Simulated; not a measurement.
# Rh-Re-Re-Rh stack of (100) layers: Migdal–Eliashberg transition temperature, part 2 of 2

Wanted: λ, ω_log and Tc of Rh-Re-Re-Rh stack of (100) layers. The cell shown first is a relaxed one, from steps not shown here.

DFT PBE, scalar-relativistic, plane waves, PAW; PAW set soft_1.

So far, coupling constant λ: step 2 (electron–phonon run: q 3×3×1, k 9×9×1, scattering 12×12×1) 0.673.

## Step 3: Coupling and resistivity: scattering mesh 20×20×1

The next rung changes the scattering mesh, which samples the Fermi surface.

File input.yaml:

```yaml
crystal:
  lattice:
    - [2.7216631086, 0.0, 0.0]
    - [0.0, 2.7216631086, 0.0]
    - [0.0, 0.0, 35.466521122]
  atoms:
    - { symbol: Rh, position: [0.0, 0.0, 0.1578193253] }
    - { symbol: Re, position: [0.5, 0.5, 0.2077812341] }
    - { symbol: Re, position: [0.0, 0.0, 0.2668427061] }
    - { symbol: Rh, position: [0.5, 0.5, 0.3168046149] }
  periodic: [true, true, false]
kpoints:
  mp_grid: { grid: [9, 9, 1] }
hamiltonian:
  xc: pbe
  pseudopotentials: { kind: paw, paw: { folder: soft_1 } }
scf:
  occupations: { method: methfessel_paxton, width: 0.2 }
output:
  eigenvalues: true
phonons:
  method: dfpt
  qmesh: [3, 3, 1]
  temperatures: { t_max: 1000, t_step: 50 }
  qpath:
    path: [[0.0, 0.0, 0.0], [0.0, 0.5, 0.0], [0.5, 0.5, 0.0], [0.0, 0.0, 0.0]]
    npoints: 10
  electrical_resistivity:
    mesh: [20, 20, 1]
    temperatures: [20.0, 50.0, 77.0, 100.0, 150.0, 200.0, 300.0, 400.0, 600.0, 800.0]
  superconductivity: { mesh: [20, 20, 1] }
```

On the command line:

```console
> dft run input.yaml --threads 4 --pin off --max-ram 12288MiB --backend cpu --events-out ev --progress --plain --runs-dir out
```

Numbers of over 12 decimals in the logs are rounded to 6 here.

The log of the run:

```text
[...]
Crystal: 4 atoms, lattice volume = 262.716 Å³
Basis set: ecut = 420 eV, 5251 PW (Γ), exchange–correlation on 40×40×480 points (8 copies of the dense FFT grid, shifted against one another)
Bands: 39, of which v1, the nominal top of the filled ones, is band 32 counted from 1 (31 counted from 0)
Symmetry: 16 space group operations
k-points: 15 of 81 (irreducible under 8 space group operations)
[...]
SCF iter   1: F=—  HF=-34545.751363 eV  |F-HF|=—  |Δ(HF+E_count)|=         —  Δρ=5.87e-2  dr2=3.93e1  ethr=3.10e-3  ⟨swp⟩=15.3  Hψ=4363  notcnv=0
[...]
SCF iter  13: F=-34543.009749 eV  HF=-34543.009749 eV  |F-HF|=1.75e-10  |Δ(HF+E_count)|=   1.06e-9  S|Δr|=    0.00e0  Δρ=2.32e-8  dr2=2.92e-12  ethr=1.00e-12  ⟨swp⟩=19.5  Hψ=4710  notcnv=0
SCF 1 converged in 13 iterations: F = -34543.009749 eV  dr2 = 2.92e-12
[...]
NSCF: frozen V_eff on 15 k-points
[...]
k-points: 15 of 81
SCF iter   1: F=—  HF=-34545.751363 eV  |F-HF|=—  |Δ(HF+E_count)|=         —  Δρ=5.87e-2  dr2=3.93e1  ethr=3.10e-3  ⟨swp⟩=15.3  Hψ=4363  notcnv=0
[...]
SCF iter  13: F=-34543.009749 eV  HF=-34543.009749 eV  |F-HF|=5.09e-11  |Δ(HF+E_count)|=   1.11e-9  S|Δr|=    0.00e0  Δρ=2.30e-8  dr2=2.86e-12  ethr=1.00e-12  ⟨swp⟩=4.1  Hψ=1667  notcnv=0
SCF 2 converged in 13 iterations: F = -34543.009749 eV  dr2 = 2.86e-12
[...]
SCF converged after 13 iterations
[...]
Free energy (F): -34543.009749 eV
[...]
Internal energy: -34543.019095 eV  (E = F + TS)
E sigma→0 (E₀):  -34543.012085 eV
Entropy (-TS):   0.009346 eV (2.337 meV/atom)
Fermi energy:    -4.650729 eV
[...]
--- Band table (eV; the first three rows and the last of 15) ---
  k-point 0: bands = [... 28 lower, -6.3162, -5.9992, -4.9934, -4.9524, -4.8770, -4.1420, -4.1420, -3.5422, ... 3 higher]
  k-point 1: bands = [... 28 lower, -5.8966, -5.7960, -5.3473, -5.2427, -4.9555, -4.9351, -4.0351, -3.2737, ... 3 higher]
  k-point 2: bands = [... 28 lower, -6.2572, -6.0495, -6.0042, -5.7971, -4.9479, -4.7141, -4.1734, -3.3363, ... 3 higher]
  k-point 14: bands = [... 28 lower, -4.2503, -3.9546, -3.8677, -3.0296, -2.6385, -2.6020, -1.4575, -1.1691, ... 3 higher]
[...]
ASR residual: 2.197e-5 → 0.000e0 eV/Å²; symmetrization residual: 4.650e-7 eV/Å²
[...]
ASR residual per site (eV/Å²): 2.20e-5 1.18e-5 1.18e-5 2.19e-5
[...]
--- Phonons (arbitrary-q DFPT): 3 irreducible q on the 3×3×1 mesh ---
[...]
interpolated dispersion: 31 rows × 12 modes
[...]
--- Electrical resistivity: potentials and phonons of a 3×3×1 supercell ---
[...]
at the Fermi level of each mesh (of a tensor half of its trace):
[...]
20×20×1                     2.1810              3.6341    0.6328    0.6511          15.558
        10×10×1                     2.4085              3.8397    0.6734    0.6878          15.605
          5×5×1                     2.0691              3.4756    0.4851    0.4604          16.091
  resistivity on the deck's mesh, µΩ·cm:
[...]
20.00     6.3780e-2              no     6.3780e-2     6.3780e-2      0.0000e0       1.4051e-1         8.0607e-2
     50.00      2.3783e0              no      2.3783e0      2.3783e0      0.0000e0        3.5813e0          2.4263e0
     77.00      7.1873e0              no      7.1873e0      7.1873e0      0.0000e0        9.3029e0          7.1279e0
    100.00      1.1974e1              no      1.1974e1      1.1974e1      0.0000e0        1.4628e1          1.1802e1
    150.00      2.2402e1              no      2.2402e1      2.2402e1      0.0000e0        2.6160e1          2.2023e1
    200.00      3.2393e1              no      3.2393e1      3.2393e1      0.0000e0        3.7352e1          3.1834e1
    300.00      5.1425e1              no      5.1425e1      5.1425e1      0.0000e0        5.8942e1          5.0530e1
    400.00      6.9555e1              no      6.9555e1      6.9554e1      0.0000e0        7.9742e1          6.8343e1
    600.00      1.0380e2              no      1.0380e2      1.0380e2      0.0000e0        1.1963e2          1.0203e2
    800.00      1.3651e2              no      1.3651e2      1.3651e2      0.0000e0        1.5847e2          1.3427e2
  sheet resistance at 20 K: 0.1798 Ω
[...]
Hall coefficient in a weak field at 20 K (along the normal): 6.240e-10 m³/C (as a tensor it moves by 17.9 % between the two finest meshes); by each state's relaxation time: (none: it, or that of a finer mesh, parts from a neighbouring mesh's by over half of the finer one's); by a constant relaxation time: -1.599e-10 m³/C
  sheet resistance at 50 K: 6.706 Ω
[...]
sheet resistance at 77 K: 20.26 Ω
[...]
sheet resistance at 100 K: 33.76 Ω
[...]
sheet resistance at 150 K: 63.16 Ω
[...]
sheet resistance at 200 K: 91.33 Ω
[...]
sheet resistance at 300 K: 145.0 Ω
[...]
sheet resistance at 400 K: 196.1 Ω
[...]
sheet resistance at 600 K: 292.7 Ω
[...]
sheet resistance at 800 K: 384.9 Ω
[...]
vibrations of 9 cells: unjudged by the run; compare a larger repeat
[...]
--- Superconductivity: potentials and phonons of a 3×3×1 supercell ---
           mesh         λ    ħω_log (meV)  μ* declared at (meV)
        20×20×1    0.6328          15.558               17.629
        10×10×1    0.6734          15.605               17.681
          5×5×1    0.4851          16.091               18.227
  λ by the species' shares of the modes' patterns: Rh 0.2217, Re 0.4111
[...]
0.08      5.794         5.990         5.680         5.700         6.513         6.645          6.638
      0.10      4.822         4.970         4.610         4.622         5.453         5.555          5.551
      0.12      3.925         4.036         3.657         3.665         4.500         4.578          4.575
      0.13      3.508         3.603         3.226         3.233         4.064         4.131          4.130
      0.14      3.113         3.193         2.826         2.832         3.656         3.713          3.712
      0.16      2.392         2.449         2.118         2.123         2.920         2.961          2.961
      0.20      1.247         1.273         1.058         1.064         1.763         1.782          1.782
[...]
vibrations of 9 cells: unjudged by the run; compare a larger repeat
[...]
```

It took 10 min on 4 threads of Arm Neoverse V2, shared host; peak memory 3.8 GiB; 39 min of CPU time.

This step gave:

```
sheet resistance 300K                : 145 Ω/square, mean in the plane
resistivity at 300 K                 : 51.42 μΩ cm, mean of the axes, of the whole cell with its vacuum
coupling constant λ                  : 0.6328
density of states at the Fermi level : 2.181 states/eV a spin and cell
transport coupling constant λ_tr     : 0.6511, 0.6511, 0 (xx, yy, zz)
Drude plasma energy                  : 3.634, 3.634, 0 eV (xx, yy, zz), of the whole cell with its vacuum
second-moment phonon energy ħω₂      : 17.63 meV
```

Transition temperatures:

```tsv
μ*	McMillan Tc (K)	Allen–Dynes Tc (K)	isotropic Fermi-surface Tc (K)	isotropic full bandwidth Tc (K)	anisotropic Fermi-surface Tc (K)	anisotropic full bandwidth Tc (K)	anisotropic narrow window Tc (K)
0.08	5.79	5.99	5.68	5.7	6.51	6.64	6.64
0.1	4.82	4.97	4.61	4.62	5.45	5.56	5.55
0.12	3.93	4.04	3.66	3.67	4.5	4.58	4.58
0.13	3.51	3.6	3.23	3.23	4.06	4.13	4.13
0.14	3.11	3.19	2.83	2.83	3.66	3.71	3.71
0.16	2.39	2.45	2.12	2.12	2.92	2.96	2.96
0.2	1.25	1.27	1.06	1.06	1.76	1.78	1.78
```

The Eliashberg function α²F has structure finer than the step of the table below, so its rows give means over 1 meV, whole bins alone (the curve runs from 0.112 to 28.5 meV). Peaks (meV: height): α²F 13.5: 0.984, 17.8: 1.02, 19.6: 0.307, 24.7: 0.321, 27.0: 0.631, 27.6: 0.634; α²F tr 13.5: 0.868, 17.8: 1.52, 27.0: 0.663.

Eliashberg function α²F against phonon energy; means over each step:

```tsv
phonon energy (meV)	α²F	α²F tr
1	2.2e-4	3.1e-5
2	0.00109	3.9e-4
3	0.00239	0.00134
4	0.00426	0.00313
5	0.00648	0.00587
6	0.0113	0.0117
7	0.0436	0.0398
8	0.0632	0.0570
9	0.0729	0.0618
10	0.0920	0.0810
11	0.143	0.132
12	0.249	0.226
13	0.512	0.454
14	0.474	0.459
15	0.155	0.165
16	0.171	0.192
17	0.370	0.402
18	0.627	0.883
19	0.212	0.277
20	0.200	0.182
21	0.120	0.127
22	0.116	0.134
23	0.121	0.142
24	0.170	0.167
25	0.219	0.224
26	0.318	0.310
27	0.511	0.509
28	0.277	0.276
```

The Eliashberg function α²F has structure finer than the step of the table below, so its rows give means over 1 meV, whole bins alone (the curve runs from 0.112 to 28.5 meV). Peaks (meV: height): α²F 13.5: 0.984, 17.8: 1.02, 19.6: 0.307, 24.7: 0.321, 27.0: 0.631, 27.6: 0.634; Rh 13.5: 0.144, 17.8: 0.245, 19.6: 0.196, 24.7: 0.287, 27.0: 0.457, 27.6: 0.478; Re 13.8: 0.841, 17.8: 0.779, 27.0: 0.174.

The Eliashberg function α²F by phonon energy; means over each step:

```tsv
phonon energy (meV)	α²F	Rh	Re
1	2.2e-4	7.9e-5	1.2e-4
2	0.00109	3.7e-4	7.1e-4
3	0.00239	8.1e-4	0.00151
4	0.00426	0.00148	0.00278
5	0.00648	0.00223	0.00424
6	0.0113	0.00372	0.00754
7	0.0436	0.0125	0.0311
8	0.0632	0.0163	0.0469
9	0.0729	0.0174	0.0555
10	0.0920	0.0189	0.0731
11	0.143	0.0233	0.120
12	0.249	0.0362	0.213
13	0.512	0.0945	0.417
14	0.474	0.0576	0.416
15	0.155	0.0140	0.141
16	0.171	0.0190	0.152
17	0.370	0.0632	0.307
18	0.627	0.176	0.451
19	0.212	0.102	0.110
20	0.200	0.133	0.0671
21	0.120	0.0918	0.0284
22	0.116	0.0905	0.0255
23	0.121	0.0974	0.0232
24	0.170	0.148	0.0220
25	0.219	0.185	0.0333
26	0.318	0.235	0.0828
27	0.511	0.375	0.136
28	0.277	0.216	0.0611
```

Anisotropic full-bandwidth solution, weighted at the Fermi level. Gaps:

```tsv
mu*	T (K)	mean gap (meV)	5 % (meV)	95 % (meV)	mean Z
0.1	1.39	0.789	0.408	1.04	1.64
0.1	2.78	0.749	0.382	0.992	1.64
0.1	4.17	0.602	0.301	0.799	1.64
0.1	5	0.407	0.201	0.54	1.64
0.13	1.03	0.569	0.253	0.778	1.64
0.13	2.07	0.539	0.235	0.738	1.64
0.13	3.1	0.432	0.184	0.593	1.64
0.13	3.72	0.291	0.123	0.4	1.64
0.16	0.74	0.394	0.14	0.56	1.64
0.16	1.48	0.372	0.129	0.531	1.64
0.16	2.22	0.298	0.101	0.425	1.64
0.16	2.67	0.201	0.0668	0.286	1.64
```

dTc/da2F against phonon energy:

```tsv
phonon energy (meV)	dTc/da2F (K/meV)
1	-
2	5.11
3	5.12
4	4.84
5	4.51
6	4.20
7	3.91
8	3.66
9	3.42
10	3.21
11	3.02
12	2.86
13	2.70
14	2.57
15	2.43
16	2.32
17	2.21
18	2.11
19	2.02
20	1.93
21	1.85
22	1.78
23	1.71
24	1.64
25	1.59
26	1.53
27	1.48
28	1.42
```

Table of share of the Fermi-level states by lambda of a state:

```tsv
lambda of a state	share of the Fermi-level states
0.333	0.0333
0.365	0.0579
0.396	0.0153
0.428	0.0154
0.460	0.0477
0.492	0.0185
0.523	0.069
0.555	0.0853
0.587	0.0546
0.619	0.0911
0.650	0.134
0.682	0.045
0.714	0.0422
0.745	0.106
0.777	0.0071
0.809	0.0312
0.841	0.0759
0.872	0.0635
0.904	0
0.936	0
0.968	0
0.999	0
1.030	0
1.060	0.0075
```

## Step 4: Results

```
meshes                                 : q 3×3×1, k 9×9×1, scattering 20×20×1
coupling constant λ                    : 0.633
log mean phonon energy ħω_log          : 15.6 meV
Allen–Dynes Tc at μ* = 0.1             : 4.97 K
Allen–Dynes Tc at μ* = 0.13            : 3.6 K
anisotropic Eliashberg Tc at μ* = 0.1  : 5.56 K
anisotropic Eliashberg Tc at μ* = 0.13 : 4.13 K
```

In words: In the last run (PBE, q 3×3×1, k 9×9×1, scattering 20×20×1), with λ = 0.63 and ħω_log = 15.6 meV, Tc at μ* = 0.13 is 3.5 K by McMillan's formula, 3.6 K by Allen and Dynes's and 4.1 K by the anisotropic Eliashberg equations. Raising μ* from 0.10 to 0.16 lowers the Allen–Dynes value from 5.0 to 2.5 K. The mean gap at a quarter of Tc gives 2Δ/k_B Tc = 3.20, against 3.53 in weak-coupling theory. The gap spreads from 0.25 to 0.78 meV over nine tenths of the Fermi surface. By the run's own test λ is not converged in the fine mesh: it moves by 6 % between the two finest, and by up to 52 % in the other runs. The run's transport test calls it not converged in the mesh; ρ(300 K) moves by 11 % in the component that moves most. In 2 of the runs shown, the last among them, the self-energy step met imaginary modes and the program fell back to plain Fourier phonons, a sign of a lattice near an instability that the q mesh may not hold. These meshes are coarse. Over the runs, λ takes the values 0.673 and 0.633, in the order shown. No spin–orbit coupling, which matters for Re. The structure is a hand-built model. μ* is a typed number, phonons are harmonic, and spin fluctuations are left out; at μ* = 0.13 McMillan's formula turns 1 % in λ into about 3.4 % in Tc.

[Logs are printed without paths, hosts, clocks, repeated set-up lines and the standing remarks that a program may print on its own settings, such as how far it seeks lower states.]

[Hosts, paths, dates, database ids (printed as entryN), source tags and the programs' standing remarks are cut or masked in the printed files.]
